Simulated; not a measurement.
# Calculated records

Generalised stacking fault on (110) of a LiCl-LiBr solid solution (56 atoms): cheaper and dearer calculations compared. The cell holds 56 atoms: 28 Li, 10 Br and 18 Cl. Cell: a = 7.448 Å, b = 5.266 Å, c = 26.283 Å, α = 90.0°, β = 88.0°, γ = 90.0°. It derives from LiCl and LiBr. rock-salt LiCl (a = 5.2663 A), cell with z along [110], 2 x 1 x 7 periods; the third cell vector is tilted by 0.250 of 1/2[1-10] and lengthened by 0.2 A, so the cell holds one fault; displaced by a Gaussian of 0.01 A; 10 of 28 Cl sites given to Br at random (lattice constant by Vegard's rule between LiCl and LiBr). The structure's axis is c. The calculation used Kohn-Sham DFT, PBE, PAW (set soft_2), plane waves (and 2 further levels or steps), with cutoff 420 eV, 2×3×1 k-mesh, Fermi-Dirac occupations, smearing width 0.05 eV, threads 4, repeats 1×1×1 in one of its runs. The free energy per atom is -948.0196 eV/atom. The density is 2.63 g/cm³. The pressure is 0.7708 GPa and the r.m.s. force component is 0.2111 eV/Å. The spacing of highest filled and lowest empty level is 5.452 eV and the wall time of the 6 DFT runs is 7 min. It took 7 runs, 7 min in all on 4 threads of Arm Neoverse V2, shared host (the runs of this entry). Tightening the reference moves its forces by 0.0051 % with the preset high at the same cutoff, within the tolerance. No finished run tests a higher cutoff or a denser k-mesh on its own, so convergence there is open. Of the other numerical variants, support functions high (0.019 %) stays within 1 % of the reference; Γ point alone (12 %) lies over 1 %. The change to functional revPBE moves the forces by 6.1 meV/Å r.m.s. (2.9 %). At 56 atoms the run with support functions high takes roughly 4.7 times the time of plane waves (whose run also made extra analyses, so the like-for-like ratio is larger), in 18 SCF cycles against 6. The geometry was built by rule, was displaced at random and isn't relaxed at this level: its force components are 0.21 eV/Å r.m.s. The host structure and its lattice constant were typed by rule, without a check against the phase diagram.

[Hosts, paths, dates, database ids (printed as entryN), source tags and the programs' standing remarks are cut or masked in the printed files.]
